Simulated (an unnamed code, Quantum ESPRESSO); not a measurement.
The system is TaV in the B2 ordering, space group Pm-3m.

Symmetry: Pm-3m, No. 221, cubic system. Conventional cell: a = 3.171 Å, b = 3.171 Å, c = 3.171 Å, α = 90.00°, β = 90.00°, γ = 90.00°. Nearest to Ta lie 8 V at 2.75 Å. Nearest to V lie 8 Ta at 2.75 Å. Farther neighbours are not listed.

```cif
data_structure
_symmetry_space_group_name_H-M 'P 1'
_symmetry_Int_Tables_number 1
_cell_length_a 3.1705
_cell_length_b 3.1705
_cell_length_c 3.1705
_cell_angle_alpha 90.000
_cell_angle_beta 90.000
_cell_angle_gamma 90.000
_cell_volume 31.87
loop_
_atom_site_label
_atom_site_type_symbol
_atom_site_fract_x
_atom_site_fract_y
_atom_site_fract_z
_atom_site_occupancy
Ta1 Ta 0.00000 0.00000 0.00000 1
V2 V 0.50000 0.50000 0.50000 1
```

Method: DFT PBE, scalar-relativistic, plane waves, PAW (unnamed code). Settings: cutoff 420 eV, 6×6×6 k-mesh, Gaussian occupations, smearing width 0.2 eV, 8×8×8 scattering mesh, electron occupations off, 2×2×2 q-mesh. This run has no spin polarisation, although V can carry a moment. The resistivity is not converged: the component that moves most changes by 43 % between the two finest meshes at 300 K. No spin–orbit coupling, which matters for Ta. The structure is a hand-built model.

The structure was built from a prototype and need not be the compound's stable phase.

Q: Give the Eliashberg function α²F against phonon energy at this level of theory.

λ = 2∫α²F(ω)/ω dω weights soft modes most: the lower half of the spectrum holds 18 % of the area but 31 % of λ. The coupling constant from the curve is λ = 1.0; modes below 21.8 meV give half. Distinct peaks of the Eliashberg function α²F (α²F) stand at 15.0 and 22.0 meV; the one at 22.0 meV is strongest.

The Eliashberg function α²F has structure finer than the step of the table below, so its rows give means over 1 meV, whole bins alone (the curve runs from 0.116 to 29.7 meV). Peaks (meV: height): α²F 15.0: 0.943, 22.0: 1.77; α²F tr 15.0: 1.06, 22.0: 1.63, 24.5: 1.16.

Table of Eliashberg function α²F by phonon energy; means over each step:

```csv
phonon energy (meV),α²F,α²F tr
1,7.9e-5,1.1e-5
2,9.5e-4,3.3e-4
3,0.00457,0.00154
4,0.0114,0.00433
5,0.0189,0.00865
6,0.0285,0.0163
7,0.0480,0.0328
8,0.0700,0.0543
9,0.0912,0.0759
10,0.126,0.107
11,0.196,0.168
12,0.289,0.253
13,0.403,0.376
14,0.503,0.506
15,0.672,0.726
16,0.156,0.137
17,0.0605,0.0449
18,0.0108,0.00721
19,1.5e-5,3.6e-6
20,0.0278,0.0189
21,0.590,0.434
22,1.63,1.49
23,1.16,1.22
24,0.929,1.02
25,0.914,0.998
26,0.602,0.613
27,0.467,0.457
28,0.350,0.325
29,0.0312,0.0249
```

Measured cost: 22 s on 4 threads of Arm Neoverse V2, shared host (unnamed code, DFPT phonons and electron-phonon coupling, PBE, TaV, 2 atoms, k-mesh 6×6×6, cutoff 420 eV, q-mesh 2×2×2, dense mesh 8×8×8).

[Logs are printed without paths, hosts, clocks, repeated set-up lines and the standing remarks that a program may print on its own settings, such as how far it seeks lower states.]

[Hosts, paths, dates, database ids (printed as entryN), source tags and the programs' standing remarks are cut or masked in the printed files.]

[This study's Quantum ESPRESSO runs used version 7.5.]
